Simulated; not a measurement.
# Pt(100) / 4 layers LiF / Pt(100): current against voltage, part 2 of 2

How much leaks through the barrier in Pt(100) / 4 layers LiF / Pt(100)?

unnamed code; plane-wave DFT, PBE+D3(BJ), PAW files; relaxation of a short slab with its lowest layers held; PAW set soft_1 (the session's first sound run).

So far. Step 2 (Relaxation of a short slab): The largest force component on a free atom ends at 0.018 eV/Å, under the tolerance of 0.03, after 5 steps.

### 3. Current against voltage

Bulk layers are now laid under and over the relaxed middle, so that the leads repeat exactly. The density is solved on a 7×7 mesh with one point along the slab's normal, since vacuum closes the cell; the transmission takes a finer 20×20 mesh, because tunnelling weighs small parts of the zone. The current is taken at 300 K, and the energy step of 0.036 eV resolves that Fermi function; the density is filled with the wider smearing of 0.1 eV, which the coarser mesh needs. The outer part of each lead acts as a reservoir.

This step: plane-wave DFT, PBE, PAW files; density and current solved under bias between two reservoirs (Landauer), middle relaxed in a short slab, bulk layers laid on; PAW set soft_1.

System of this step: Pt(100) / 4 layers LiF / Pt(100). The cell holds 33 atoms: 25 Pt, 4 F and 4 Li. Its edges and angles: a = 2.773 Å, b = 2.773 Å, c = 70.655 Å, α = 90.0°, β = 90.0°, γ = 90.0°. It derives from LiF and Pt. Regions: left lead, 13 atoms (13 Pt); barrier, 8 atoms (4 F and 4 Li); right lead, 12 atoms (12 Pt). Vacuum lies along c.

Contents of input.yaml:

```yaml
crystal:
  lattice:
    - [2.7731313745, 0.0, 0.0]
    - [0.0, 2.7731313745, 0.0]
    - [0.0, 0.0, 70.6548513304]
  atoms:
    - { symbol: Pt, position: [0.0, 0.0, 0.0990731686] }
    - { symbol: Pt, position: [0.5, 0.5, 0.1268263938] }
    - { symbol: Pt, position: [0.0, 0.0, 0.154579619] }
    - { symbol: Pt, position: [0.5, 0.5, 0.1823328442] }
    - { symbol: Pt, position: [0.0, 0.0, 0.2100860694] }
    - { symbol: Pt, position: [0.5, 0.5, 0.2378392946] }
    - { symbol: Pt, position: [0.0, 0.0, 0.2655925198] }
    - { symbol: Pt, position: [0.5, 0.5, 0.293345745] }
    - { symbol: Pt, position: [0.0, 0.0, 0.3210989702] }
    - { symbol: Pt, position: [0.5, 0.5, 0.3488521954] }
    - { symbol: Pt, position: [0.0, 0.0, 0.3766054206] }
    - { symbol: Pt, position: [0.5, 0.5, 0.4043164283] }
    - { symbol: Pt, position: [0.0, 0.0, 0.4319921382] }
    - { symbol: F, position: [0.0, 0.0, 0.4709021407] }
    - { symbol: Li, position: [0.5, 0.5, 0.4705981355] }
    - { symbol: F, position: [0.5, 0.5, 0.4995389685] }
    - { symbol: Li, position: [0.0, 0.0, 0.4995838074] }
    - { symbol: F, position: [0.0, 0.0, 0.5283104111] }
    - { symbol: Li, position: [0.5, 0.5, 0.5282095635] }
    - { symbol: F, position: [0.5, 0.5, 0.5569556773] }
    - { symbol: Li, position: [0.0, 0.0, 0.5572363963] }
    - { symbol: Pt, position: [0.5, 0.5, 0.5957027856] }
    - { symbol: Pt, position: [0.0, 0.0, 0.6233945794] }
    - { symbol: Pt, position: [0.5, 0.5, 0.6511478046] }
    - { symbol: Pt, position: [0.0, 0.0, 0.6789010298] }
    - { symbol: Pt, position: [0.5, 0.5, 0.706654255] }
    - { symbol: Pt, position: [0.0, 0.0, 0.7344074802] }
    - { symbol: Pt, position: [0.5, 0.5, 0.7621607054] }
    - { symbol: Pt, position: [0.0, 0.0, 0.7899139306] }
    - { symbol: Pt, position: [0.5, 0.5, 0.8176671558] }
    - { symbol: Pt, position: [0.0, 0.0, 0.845420381] }
    - { symbol: Pt, position: [0.5, 0.5, 0.8731736062] }
    - { symbol: Pt, position: [0.0, 0.0, 0.9009268314] }
kpoints:
  mp_grid: { grid: [7, 7, 1] }
hamiltonian:
  xc: pbe
  pseudopotentials: { kind: paw, paw: { folder: soft_1 } }
scf:
  occupations: { method: fermi_dirac, width: 0.1 }
  max_iter: 80
output:
  current_voltage:
    leads: [[4, 6], [27, 29]]
    bias: [0.25, 0.5, 1.0]
    kmesh: [20, 20]
    de: 0.036
    electrode_ends: [12, 21]
  write_potential: true
  write_density: true
  volumetric_format: npy
  elf: true
```

Run with:

```bash
$ dft run input.yaml --threads 4 --pin off --max-ram 15360MiB --backend cpu --events-out ev --progress --plain --runs-dir out
```

Numbers of over 12 decimals in the logs are rounded to 6 here.

Output:

```text
[...]
Crystal: 33 atoms, lattice volume = 543.354 Å³
Basis set: ecut = 420 eV, 10809 PW (Γ)
Bands: 294, of which v1, the nominal top of the filled ones, is band 245 counted from 1 (244 counted from 0)
Symmetry: 8 space group operations
[...]
k-points: 10 of 49
[...]
SCF iter   1: F=—  HF=-317192.530666 eV  |F-HF|=—  |Δ(HF+E_count)|=         —  Δρ=8.90e-2  dr2=2.68e2  ethr=3.10e-3  ⟨swp⟩=6.3  Hψ=11018  notcnv=0  defer=106
[...]
SCF iter  14: F=-317178.886918 eV  HF=-317178.886918 eV  |F-HF|=5.83e-8  |Δ(HF+E_count)|=   1.92e-9  Δρ=2.30e-6  dr2=6.29e-8  ethr=2.04e-11  ⟨swp⟩=14.0  Hψ=10827  notcnv=0
SCF 1 converged in 14 iterations: F = -317178.886918 eV  dr2 = 6.29e-8
[...]
bias +0 V, iteration  1: dr2 2.68e-1 eV, mean Fermi level 15.7090 eV
bias +0 V, iteration  2: dr2 8.12e-3 eV, mean Fermi level 15.7073 eV
bias +0 V, iteration  3: dr2 4.35e-3 eV, mean Fermi level 15.7100 eV
bias +0 V, iteration  4: dr2 3.62e-4 eV, mean Fermi level 15.7101 eV
bias +0 V, iteration  5: dr2 8.35e-5 eV, mean Fermi level 15.7109 eV
bias +0 V, iteration  6: dr2 1.42e-5 eV, mean Fermi level 15.7104 eV
bias +0 V, iteration  7: dr2 4.28e-6 eV, mean Fermi level 15.7106 eV
bias +0 V, iteration  8: dr2 5.63e-7 eV, mean Fermi level 15.7105 eV
bias +0 V, iteration  9: dr2 9.55e-8 eV, mean Fermi level 15.7105 eV
bias +0.25 V, iteration  1: dr2 7.97e2 eV, mean Fermi level 15.7117 eV
bias +0.25 V, iteration  2: dr2 1.37e2 eV, mean Fermi level 15.7097 eV
bias +0.25 V, iteration  3: dr2 3.03e-1 eV, mean Fermi level 15.7058 eV
bias +0.25 V, iteration  4: dr2 1.79e-3 eV, mean Fermi level 15.7070 eV
bias +0.25 V, iteration  5: dr2 1.95e-4 eV, mean Fermi level 15.7069 eV
bias +0.25 V, iteration  6: dr2 5.23e-5 eV, mean Fermi level 15.7070 eV
bias +0.25 V, iteration  7: dr2 9.93e-6 eV, mean Fermi level 15.7069 eV
bias +0.25 V, iteration  8: dr2 1.38e-6 eV, mean Fermi level 15.7070 eV
bias +0.25 V, iteration  9: dr2 2.96e-7 eV, mean Fermi level 15.7070 eV
bias +0.25 V, iteration 10: dr2 6.95e-8 eV, mean Fermi level 15.7070 eV
bias +0.5 V, iteration  1: dr2 3.92e-5 eV, mean Fermi level 15.7030 eV
bias +0.5 V, iteration  2: dr2 5.81e-5 eV, mean Fermi level 15.7039 eV
bias +0.5 V, iteration  3: dr2 5.42e-7 eV, mean Fermi level 15.7034 eV
bias +0.5 V, iteration  4: dr2 6.71e-6 eV, mean Fermi level 15.7035 eV
bias +0.5 V, iteration  5: dr2 4.63e-7 eV, mean Fermi level 15.7033 eV
bias +0.5 V, iteration  6: dr2 7.09e-7 eV, mean Fermi level 15.7034 eV
bias +0.5 V, iteration  7: dr2 8.29e-8 eV, mean Fermi level 15.7034 eV
bias +1 V, iteration  1: dr2 2.17e-4 eV, mean Fermi level 15.6952 eV
bias +1 V, iteration  2: dr2 4.99e-4 eV, mean Fermi level 15.6976 eV
bias +1 V, iteration  3: dr2 2.11e-6 eV, mean Fermi level 15.6963 eV
bias +1 V, iteration  4: dr2 4.03e-5 eV, mean Fermi level 15.6968 eV
bias +1 V, iteration  5: dr2 6.76e-7 eV, mean Fermi level 15.6963 eV
bias +1 V, iteration  6: dr2 6.42e-6 eV, mean Fermi level 15.6965 eV
bias +1 V, iteration  7: dr2 1.19e-7 eV, mean Fermi level 15.6964 eV
bias +1 V, iteration  8: dr2 4.06e-7 eV, mean Fermi level 15.6964 eV
bias +1 V, iteration  9: dr2 1.62e-9 eV, mean Fermi level 15.6964 eV
transmission: 344 of 3432 steps passed
transmission: 690 of 3432 steps passed
[...]
transmission: 3432 of 3432 steps passed
[...]
SCF converged after 14 iterations
Free energy (F): -317178.886918 eV
[...]
Internal energy: -317177.464712 eV  (E = F + TS)
E sigma→0 (E₀):  -317178.175815 eV
Entropy (-TS):   -1.422205 eV (-43.097 meV/atom)
Fermi energy:    15.703181 eV
[...]
--- Band table (eV; the first three rows and the last of 10) ---
  k-point 0: bands = [... 241 lower, 15.2427, 15.2427, 15.2649, 15.3213, 15.4431, 15.4528, 15.4858, 15.5826, ... 45 higher]
  k-point 1: bands = [... 241 lower, 14.9726, 15.0021, 15.0842, 15.1474, 15.2355, 15.3048, 15.3570, 15.4279, ... 45 higher]
  k-point 2: bands = [... 241 lower, 15.0454, 15.2121, 15.3317, 15.3665, 15.4060, 15.4428, 15.4883, 15.5899, ... 45 higher]
  k-point 9: bands = [... 241 lower, 16.2858, 16.2869, 16.3294, 16.3308, 16.6448, 16.6876, 17.4990, 17.6128, ... 45 higher]
--- Current–voltage curve ---
  leads      : [4, 6] from 7.00 to 30.52 and [27, 29] from 42.09 to 63.65 Å, reservoirs outside 21.97 and 49.93
  electrodes : end at 30.52 and 42.09 Å
  density    : 329 bands, filled at a thermal energy of 1.000e-1 eV; current at 300 K
  bias (V)   current (A)   every other point   every other energy   edges, levels   drop (V)   electrons moved   misfit (meV)   iterations
        +0      0.0000e0            0.0000e0             0.0000e0        0.0000e0     +0.000            0.00e0           55.0   9
     +0.25    1.3649e-10          1.5237e-10           1.3654e-10       1.3251e-9     +0.250           1.13e-3           54.8   10
      +0.5    3.1020e-10          3.2182e-10           3.0786e-10      4.9134e-11     +0.500           2.27e-3           54.7   7
        +1    7.6313e-10          7.5725e-10           7.6699e-10      3.7916e-10     +0.999           4.58e-3           54.4   9
  At 0 V the conductance is 5.7347e-10 S, 7.4571e9 S/m².
```

The job ended after 36 min (4 threads of Arm Neoverse V1, shared host; peak memory 4.6 GiB).

Reading the cycles: dr2 is the Hartree energy of the density residual (eV), the measure of convergence; HF is the Harris–Foulkes estimate of the energy, which meets the free energy F at convergence.

Numbers from this step:

* free energy: -317178.8869 eV
* energy at zero smearing: -317178.1758 eV
* Fermi energy: 15.70 eV
* conductance at 0 V: 7.46e9 S/m²
* conductance at 0 V per cell: 7.40e-6 G₀
* current at 0.25 V: 1.36e-10 A
* voltage drop at 0.25 V: 0.2498 V
* current at 0.5 V: 3.10e-10 A
* voltage drop at 0.5 V: 0.4996 V
* current at 1 V: 7.63e-10 A
* voltage drop at 1 V: 0.9991 V
* cell area: 7.690 Å²
* I/V at the lowest positive bias, per cell: 7.05e-6 G₀

Cell area 7.690 Å². Current through one cell, I against bias:

```tsv
bias (V)	current through one cell, I (nA)
0.000	0
0.250	0.136
0.500	0.310
1.000	0.763
```

Curves for up to five of the biases; the window between the two Fermi levels is ±V/2. Transmission per spin, zone mean against energy, zero at the mean Fermi level; read off at these points:

```tsv
energy (eV)	0 V	0.25 V	0.5 V	1 V
-0.792	-	-	-	1.9e-5
-0.720	-	-	-	1.8e-5
-0.648	-	-	-	2.0e-5
-0.612	-	-	-	2.0e-5
-0.540	-	-	2.5e-5	1.8e-5
-0.468	-	-	2.0e-5	2.4e-5
-0.396	-	1.8e-5	1.7e-5	1.5e-5
-0.360	-	1.9e-5	1.8e-5	1.6e-5
-0.288	1.7e-5	1.6e-5	1.2e-5	1.5e-5
-0.216	1.2e-5	1.2e-5	1.1e-5	1.2e-5
-0.144	1.0e-5	9.4e-6	8.9e-6	1.1e-5
-0.108	9.9e-6	8.2e-6	1.0e-5	8.9e-6
-0.036	7.4e-6	7.4e-6	8.5e-6	8.3e-6
0.000	7.0e-6	7.2e-6	8.5e-6	7.6e-6
0.036	6.8e-6	6.6e-6	8.0e-6	7.3e-6
0.108	6.0e-6	6.1e-6	6.1e-6	6.1e-6
0.144	6.2e-6	5.8e-6	5.6e-6	6.4e-6
0.216	5.6e-6	5.6e-6	4.4e-6	5.8e-6
0.288	6.1e-6	3.9e-6	4.3e-6	6.1e-6
0.360	-	3.9e-6	3.9e-6	5.8e-6
0.396	-	3.6e-6	3.8e-6	5.7e-6
0.468	-	-	3.5e-6	4.7e-6
0.540	-	-	3.4e-6	3.7e-6
0.612	-	-	-	3.1e-6
0.648	-	-	-	3.1e-6
0.720	-	-	-	2.9e-6
0.792	-	-	-	2.8e-6
```

Table of open channels of the leads at 0 V, zone mean by energy, zero at the Fermi level:

```tsv
energy (eV)	channels left	channels right
-0.288	2.34	2.32
-0.252	2.35	2.34
-0.216	2.43	2.44
-0.180	2.44	2.44
-0.144	2.34	2.34
-0.108	2.32	2.31
-0.072	2.26	2.26
-0.036	2.02	2.03
0.000	1.90	1.92
0.036	1.81	1.81
0.072	1.67	1.71
0.108	1.58	1.61
0.144	1.49	1.49
0.180	1.35	1.37
0.216	1.34	1.34
0.252	1.31	1.30
0.288	1.16	1.18
```

Table of Hartree potential energy less that at 0 V, planar mean by z:

```tsv
z (Å)	0.25 V (eV)	0.5 V (eV)	1 V (eV)
0.0	-0.00309	-0.0053	-0.0109
2.5	0.0537	0.108	0.216
5.0	0.109	0.217	0.435
7.5	0.121	0.242	0.485
10.0	0.122	0.243	0.486
12.5	0.122	0.243	0.486
15.0	0.122	0.243	0.486
17.5	0.121	0.243	0.486
20.0	0.121	0.242	0.484
22.5	0.122	0.243	0.486
25.0	0.121	0.243	0.486
27.5	0.122	0.243	0.486
30.0	0.121	0.242	0.485
32.5	0.0968	0.193	0.387
35.0	0.0328	0.0650	0.129
37.5	-0.0377	-0.0757	-0.152
40.0	-0.102	-0.204	-0.407
42.5	-0.128	-0.257	-0.513
45.0	-0.129	-0.257	-0.514
47.5	-0.128	-0.257	-0.514
50.0	-0.128	-0.257	-0.514
52.5	-0.129	-0.257	-0.514
55.0	-0.128	-0.257	-0.513
57.5	-0.128	-0.257	-0.514
60.0	-0.129	-0.257	-0.514
62.5	-0.129	-0.257	-0.513
65.0	-0.125	-0.249	-0.500
67.5	-0.0748	-0.148	-0.298
70.0	-0.0180	-0.0349	-0.0704
```

ELF in the ca plane at fractional y = 0.000, with atoms of Pt and F and Li within 0.2 Å of it. It is the smooth field of the valence electrons, not physical close to the nuclei.

Values in units of 1e-1, 5 rows by 16 columns, each cell a mean:
```
3.1 5.5 3.5 1.6 3.5 5.5 3.0 5.1 7.5 2.3 3.8 5.1 7.5 2.4 4.5 0.5
2.5 3.5 2.5 2.4 2.5 3.4 2.2 2.3 4.4 0.5 0.2 2.0 4.5 0.6 0.2 0.7
2.5 2.7 2.5 2.7 2.4 2.8 2.2 0.6 1.0 0.2 0.3 0.5 1.1 0.3 0.3 0.8
2.6 4.4 2.8 2.1 2.8 4.3 2.4 3.6 6.4 0.9 0.5 3.4 6.6 1.1 0.5 0.7
3.4 5.8 3.9 1.5 3.8 5.7 3.3 5.4 7.0 3.1 5.9 5.5 7.0 3.1 7.1 0.5
```
Columns run along c (16.0 Å, from fractional 0.36 to 0.58 of the cell), rows up along a (2.8 Å). Atoms in or near the plane, at fractional coordinates: Pt at (0.38, 0.00), Pt at (0.43, 0.00), F at (0.47, 0.00), Li at (0.50, 0.00), F at (0.53, 0.00), Li at (0.56, 0.00).

Electrostatic potential energy in the ca plane at fractional y = 0.000, with atoms of Pt and F and Li within 0.2 Å of it. With pseudopotentials it is smooth inside the atoms' cores, unlike the true potential.

Ten even steps from '0' (-52 eV) to '9' (20 eV), each cell a mean:
```
97300058999972001699953489855799634798646899
98622379999985224899987899987899977999878999
99876799999998778999999999999999999999999999
99999999999999999999999999999999999999999999
99988899999999889999999999999999999999999999
99744589999996446899998999988999989999989999
98400169999973002799964589866799745899767999
97200048999961000699942379744699523698535899
```
Columns run along c (16.0 Å, from fractional 0.36 to 0.58 of the cell; values clipped at the 3rd and 97th percentile), rows up along a (2.8 Å). Atoms in or near the plane, at fractional coordinates: Pt at (0.38, 0.00), Pt at (0.43, 0.00), F at (0.47, 0.00), Li at (0.50, 0.00), F at (0.53, 0.00), Li at (0.56, 0.00).

Valence density in the ca plane at fractional y = 0.000, with atoms of Pt and F and Li within 0.2 Å of it. It is the smooth field of the valence electrons, not physical close to the nuclei.

Ten even steps from '0' (0 e/Å³) to '9' (12 e/Å³), each cell a mean:
```
04620003200046200032000000000157620000002675
01100000000011000000000000000023210000001332
00000000000000000000000000000000000000000000
00000000000000000000000000000000000000000000
00000000000000000000000000000000000000000000
00000000000000000000000000000012100000000121
02410001100024100011000000000146410000002563
16930015300169400054000000000269720000003786
```
Columns run along c (16.0 Å, from fractional 0.46 to 0.69 of the cell), rows up along a (2.8 Å). Atoms in or near the plane, at fractional coordinates: F at (0.47, 0.00), Li at (0.50, 0.00), F at (0.53, 0.00), Li at (0.56, 0.00), Pt at (0.62, 0.00), Pt at (0.68, 0.00).

The biased cycles converged, and the potential of a lead differs from one period to the next by at most 55 meV, more than the few hundredths of an eV wanted.

By hand: at 1 V the transmission averages 9.8e-6 per spin between −V/2 and V/2, so I ≈ G0 T V = 7.748×10⁻⁵ S × 9.8e-6 × 1 V = 7.6e-10 A, against 7.6e-10 A from the program's sum.

### 4. Differences of the sweep

This step: plane-wave DFT, PBE, PAW files; density and current solved under bias between two reservoirs (Landauer), differences of the sweep; PAW set soft_1.

Table of dI/dV by differences by bias:

```tsv
bias (V)	dI/dV by differences (G0 a cell)
0.125	7.0e-6
0.375	9.0e-6
0.750	1.2e-5
```

### 5. Summary of results

| Quantity | Value |
| --- | --- |
| conductance at 0 V | 7.5e9 S/m² |
| current density at 0.25 V | 1.77e9 A/m² |
| current density at 0.5 V | 4.03e9 A/m² |
| current density at 1 V | 9.92e9 A/m² |
| voltage drop at 1 V | 0.999 V |

What this shows: The junction passes 9.9e9 A/m² at 1 V and has a conductance of 7.5e9 S/m² at 0 V. With 7.4e-6 G0 per surface cell the junction is in the tunnelling regime. 99.9 % of the bias falls between the cuts in the two leads at 1 V, the rest at the reservoirs. I/V changes by a factor of 1.4 from 0.25 to 1 V: the curve is superlinear. The leads' potential fails to repeat by up to 55 meV, more than the few hundredths of an eV wanted. The program's estimate of what unresolved edges and levels may hide is 9.7 times the current at worst; it passes a fifth at 0.25 and 1 V, so those currents, and ratios taken from them, are uncertain by as much. On every other k-point the current differs by up to 12 % (at 0.25 V), so the mesh isn't converged. A semilocal functional makes the barrier's gap too small, which is expected to leave the current too high. Spin-orbit coupling is left out, which matters for Pt. The LiF is strained by -2.6 % in plane.

[Logs are printed without paths, hosts, clocks, repeated set-up lines and the standing remarks that a program may print on its own settings, such as how far it seeks lower states.]

[Hosts, paths, dates, database ids (printed as entryN), source tags and the programs' standing remarks are cut or masked in the printed files.]
